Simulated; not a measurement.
# Quasiparticle gap of ZrSe2 (1T monolayer), part 2 of 2

Aim: the quasiparticle gap of ZrSe2 (1T monolayer), starting from PBE.

PBE, then G0W0 on it, plane waves, PAW. Known limits of the many-body steps: finite bands, screening cutoff and k mesh; no spin-orbit coupling in G0W0.

So far. Step 2 (Bands along the symmetry lines): Over mesh and path the gap is 0.400 eV, from k = Γ to k = (0.500, 0.000, 0.000). The least direct gap found is 1.091 eV, at k = Γ. The program's warnings for this run: xc potential rough in thin density. Step 3 (The quasiparticle correction): Over 6 of 7 irreducible mesh points the G0W0 gap is 1.203 eV, from k = Γ to k = (0.000, -0.500, 0.000). The PBE gap of this run on the mesh is 0.400 eV.

In doubt: masses and optical values from hybrid runs of this build are listed as unsure (in some of the runs), which bears on the screening that GW takes from such a start.

## 4. Spin-orbit coupling

This run has two-component orbitals with spin-orbit coupling.

This step: DFT, PBE with spin-orbit coupling, plane waves, PAW; PAW set soft_1.

File input.yaml:

```yaml
crystal:
  lattice:
    - [3.7636577086, 0.0, 0.0]
    - [-1.8818288543, 3.2594231868, 0.0]
    - [0.0, 0.0, 29.6]
  atoms:
    - { symbol: Zr, position: [0.0, 0.0, 0.5] }
    - { symbol: Se, position: [0.3333333333, 0.6666666667, 0.5536515702] }
    - { symbol: Se, position: [0.6666666667, 0.3333333333, 0.4463484298] }
  periodic: [true, true, false]
kpoints:
  mp_grid: { grid: [6, 6, 1] }
  band_path:
    path: [[0.0, 0.0, 0.0], [0.5, 0.0, 0.0], [0.3333333333, 0.3333333333, 0.0]]
    npoints: 1
hamiltonian:
  xc: pbe
  pseudopotentials: { kind: paw_fr, paw: { folder: soft_1 } }
scf:
  occupations: { method: fermi_dirac, width: 0.02 }
  n_extra_bands: 10
magnetization:
  noncollinear: true
  spin_orbit: true
output:
  eigenvalues: true
  write_density: true
  write_potential: true
  elf: true
  volumetric_format: npy
```

Launch:

```console
dft run input.yaml --threads 8 --pin off --max-ram 17510MiB --backend cpu --events-out ev --progress --plain --runs-dir out
```

Numbers of over 12 decimals in the logs are rounded to 6 here.

What it wrote:

```text
[...]
non-collinear run that drives no moment, with spin-orbit: no starting moment large enough to seed its density (crystal.atoms[].spin), no starting occupations that ask for one, no magnetisation constraint and no magnetic field, so the semilocal B_xc is pinned to zero
Crystal: 3 atoms, lattice volume = 363.114 Å³
Basis set: ecut = 420 eV, 7131 PW (Γ)
Bands: 54, of which v1, the nominal top of the filled ones, is band 44 counted from 1 (43 counted from 0)
Symmetry: 12 space group operations + 12 with time reversal
[...]
k-points: 7 of 36
Projection manifold: j_resolved (fully-relativistic pseudo-atomic orbitals)
[...]
SCF iter   1: F=—  HF=-15127.766475 eV  |F-HF|=—  |Δ(HF+E_count)|=         —  Δρ=1.76e-2  dr2=1.74e0  dr2_m=0.00e0 (ungated)  ethr=3.10e-3  |M|=0.00e0 ∫|m|=0.00e0 μB  |m|>n=0.0e0 m-floor=0.0e0 τ_xc=0.0e0  β_m=0.30  ⟨swp⟩=14.4  Hψ=1174  notcnv=0
[...]
spin=Noncollinear: Resta preconditioning applied to the charge; magnetization (m_x, m_y, m_z) channels mix plain (no charge-response kernel on spin).
SCF iter   2: F=—  HF=-15127.365821 eV  |F-HF|=—  |Δ(HF+E_count)|=   4.01e-1  Δρ=9.89e-3  dr2=4.65e-1  dr2_m=0.00e0 (ungated)  ethr=3.10e-3  |M|=0.00e0 ∫|m|=0.00e0 μB  |m|>n=0.0e0 m-floor=0.0e0 τ_xc=0.0e0  β_m=0.43  ⟨swp⟩=3.6  Hψ=354  notcnv=0  defer=30
[...]
SCF iter   9: F=-15127.264614 eV  HF=-15127.264614 eV  |F-HF|=4.52e-9  |Δ(HF+E_count)|=   5.67e-8  Δρ=1.94e-6  dr2=1.11e-8  dr2_m=0.00e0 (ungated)  ethr=2.27e-10  |M|=0.00e0 ∫|m|=0.00e0 μB  |m|>n=0.0e0 m-floor=0.0e0 τ_xc=0.0e0  ⟨swp⟩=17.7  Hψ=939  notcnv=0
SCF 1 converged in 9 iterations: F = -15127.264614 eV  dr2 = 1.11e-8
[...]
SCF converged after 9 iterations
Magnetization: |M| = 0.0000 μB,  M = (+0.0000, +0.0000, +0.0000) μB
Absolute magnetization: 0.0000 μB (∫|m|)
  site 0: m = (+0.0000, +0.0000, +0.0000) μB, |m| = 0.0000 μB  (R = 1.11 Å)
  site 1: m = (+0.0000, +0.0000, +0.0000) μB, |m| = 0.0000 μB  (R = 1.11 Å)
  site 2: m = (+0.0000, +0.0000, +0.0000) μB, |m| = 0.0000 μB  (R = 1.11 Å)
Free energy (F): -15127.264614 eV
[...]
Internal energy: -15127.264554 eV  (E = F + TS)
E sigma→0 (E₀):  -15127.264584 eV
Entropy (-TS):   -0.000060 eV (-0.020 meV/atom)
Fermi energy:    -5.266886 eV
[...]
--- Band table (eV; the first three rows and the last of 7) ---
  k-point 0: bands = [... 40 lower, -5.6653, -5.6653, -5.3782, -5.3782, -4.4483, -4.4483, -4.4400, -4.4400, ... 6 higher]
  k-point 1: bands = [... 40 lower, -6.3714, -6.3714, -6.1402, -6.1402, -4.4986, -4.4986, -3.6879, -3.6879, ... 6 higher]
  k-point 2: bands = [... 40 lower, -6.8218, -6.8218, -6.5475, -6.5475, -4.9487, -4.9487, -3.1008, -3.1008, ... 6 higher]
  k-point 6: bands = [... 40 lower, -7.7123, -7.7123, -7.5426, -7.5426, -3.6629, -3.6629, -3.1710, -3.1710, ... 6 higher]
```

Wall time 7.9 s (8 threads of Arm Neoverse V1, shared host); peak memory 1.8 GiB.

Numbers from this step:

| Quantity | Value |
| --- | --- |
| gap | 0.2447 eV |
| valence top at | Γ |
| conduction bottom at | M |
| least direct gap | 0.9299 eV |
| cell height | 29.60 Å |
| thickness between outer atoms | 3.176 Å |
| ionisation potential (top face) | 5.378 eV |
| electron affinity (top face) | 5.134 eV |

Over mesh and listed points the gap is 0.245 eV, from k = Γ to k = (0.500, 0.000, 0.000). The least direct gap found is 0.930 eV, at k = Γ. PBE+SOC against PBE: 0.245 − 0.400 = −0.155 eV, with the same mesh, set of files (read in its fully relativistic form for the spin-orbit run) and cutoff, and both edges at the same k points. The spin-orbit run sees mesh and listed points alone, so its gap is an upper bound: the coupling can move an edge off these points, and the change over the zone, its sign included where it is small, is not known. The program's warnings for this run: xc potential rough in thin density.

## 5. The runs together

Each gap is the least one over the points named; times are wall times on shared hosts, not benchmarks. A G0W0 time includes the run's own self-consistent start. Runs with listed points see these and the mesh alone, so an edge that moves elsewhere is missed. Rows marked * are further runs, not shown as steps, whose inputs differ from the G0W0 step on the same start in the columns given; solver thresholds can differ too. Symmetry makes (0.500, 0.000, 0.000) and (0.000, -0.500, 0.000) one point.

```
    level   mesh       files, cutoff  bands summed, screening                          points  gap (eV)  valence top       conduction bottom  least direct gap (eV)     time
      PBE  6×6×1  soft_1 PAW, 420 eV                        -                   mesh and path     0.400            Γ   (0.500, 0.000, 0.000)                  1.091    1.8 s
  PBE+SOC  6×6×1  soft_1 PAW, 420 eV                        -          mesh and listed points     0.245            Γ   (0.500, 0.000, 0.000)                  0.930    7.9 s
G0W0@PBE*  6×6×1  soft_1 PAW, 420 eV               238, 41 eV  6 of 7 irreducible mesh points     1.112            Γ  (0.000, -0.500, 0.000)                  1.933     27 s
 G0W0@PBE  6×6×1  soft_1 PAW, 420 eV               557, 75 eV  6 of 7 irreducible mesh points     1.203            Γ  (0.000, -0.500, 0.000)                  2.008  2.3 min
```

## 6. What came out

```json
{"PBE gap over mesh and path": "0.400 eV, from k = Γ to k = (0.500, 0.000, 0.000)", "G0W0@PBE gap over 6 of 7 irreducible mesh points": "1.203 eV, from k = Γ to k = (0.000, -0.500, 0.000)", "PBE+SOC gap over mesh and listed points": "0.245 eV", "GW settings": "6×6×1 mesh, 535 empty bands, screening to 75 eV, PAW set soft_1 files", "known limits": "finite bands, screening cutoff and k mesh; no spin-orbit coupling in G0W0"}
```

In words: Over 6 of 7 irreducible mesh points the G0W0 gap is 1.203 eV, from k = Γ to k = (0.000, -0.500, 0.000). The PBE gap of this run on the mesh is 0.400 eV. The two states that bound the G0W0 gap lie that far apart at the start, so the correction of the gap is 1.203 − 0.400 = +0.803 eV. The valence state moves by −5.883 − (−5.538) = −0.345 eV and the conduction state by −4.680 − (−5.138) = +0.458 eV, on the run's own scale; with 238 bands the edge states move by −0.054 and +0.658 eV, so the split between the edges depends on the bands and cutoff. Both edges that PBE shows over mesh and path lie at k points where levels were corrected. Levels at other points were not corrected, so a lower G0W0 gap elsewhere in the zone is not ruled out. From 238 bands and 41 eV to 557 bands and 75 eV the gap moves by 1.203 − 1.112 = +0.091 eV; bands and screening cutoff rise together, so their parts are not told apart. Two runs can't test a law of convergence, so the limit is not known. G0W0 on other starts in this series, not shown as steps and not all at these settings: 1.527 eV on HSE06 (6×6×1, soft_1 PAW, 270 bands, 45 eV). PBE+SOC against PBE: 0.245 − 0.400 = −0.155 eV, with the same mesh, set of files (read in its fully relativistic form for the spin-orbit run) and cutoff, and both edges at the same k points. The spin-orbit run sees mesh and listed points alone, so its gap is an upper bound: the coupling can move an edge off these points, and the change over the zone, its sign included where it is small, is not known. What spin-orbit coupling does to the G0W0 levels was not computed, so no sum with the G0W0 gap is formed. The G0W0 runs are scalar-relativistic. No pair of G0W0 runs that differ in the mesh alone is shown (6×6×1 is a supercell whose nearest images lie 23 Å apart), so the error from the mesh is not known here. G0W0 is shown with one set of atomic data (soft_1 PAW), so the error from the files is not known here.

[Paths, hosts, dates, memory and timing lines, banners, echoed tables and standing remarks are left out of the program output.]

[Logs are printed without paths, hosts, clocks, repeated set-up lines and the standing remarks that a program may print on its own settings, such as how far it seeks lower states.]

[Runs of the session that timed out or met a known fault of the program may be left out.]

[Cells called generated may have been cut or substituted from an entry of the Crystallography Open Database or the Materials Project.]

[Hosts, paths, dates, database ids (printed as entryN), source tags and the programs' standing remarks are cut or masked in the printed files.]
